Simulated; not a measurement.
Records of electronic-structure calculations.

```xyz
3
Lattice="0.000 2.247 2.247 2.247 -2.247 0.000 17.385 17.385 -17.385" Properties=species:S:1:pos:R:3 subject="A low-energy model for MoCl2 (1T sheet): bands, U and J" method="DFT, PBE, plane waves, PAW (and 1 further level or step)" program="unnamed code" settings_of_one_run="cutoff 420 eV, 12×12×1 k-mesh, smearing width 0.08 eV, default PAW, coordination {"Mo": "octahedral"}, magnetic state non-magnetic by constraint" cost="5 runs, 5.6 min in all on 8 threads of Arm Neoverse V2, shared host (the runs of this entry)" notes="This run has no spin polarisation, although Mo can carry a moment. The program’s warnings: xc potential rough in thin density. The structure was relaxed with PBE. Limits: no spin-orbit coupling. The bands cross the Fermi level under this constraint, which need not be the crystal’s state: magnetic order, correlation or a lattice distortion may open a gap." mo_t2g="U 3.02 eV, U′ 2.46 eV, J 0.25 eV, bare V 10.6 eV" mo_d="U 4.00 eV, U′ 3.41 eV, J 0.28 eV, bare V 11.3 eV" mo_t2g_anion_p="U 3.45 eV, U′ 2.77 eV, J 0.31 eV, bare V 12.0 eV" mo_d_anion_p="U 6.27 eV, U′ 5.48 eV, J 0.38 eV, bare V 13.5 eV" method="constrained RPA on non-magnetic PBE, 6×6×1 mesh, static; search for lower states off"
Mo    5.530    5.530   -5.530
Cl    8.001    5.754   -5.754
Cl    5.306    5.306   -3.058
```

[Paths, hosts, dates, memory and timing lines, banners, echoed tables and standing remarks are left out of the program output.]

[Logs are printed without paths, hosts, clocks, repeated set-up lines and the standing remarks that a program may print on its own settings, such as how far it seeks lower states.]

[Runs of the session that timed out or met a known fault of the program may be left out.]

[Hosts, paths, dates, database ids (printed as entryN), source tags and the programs' standing remarks are cut or masked in the printed files.]
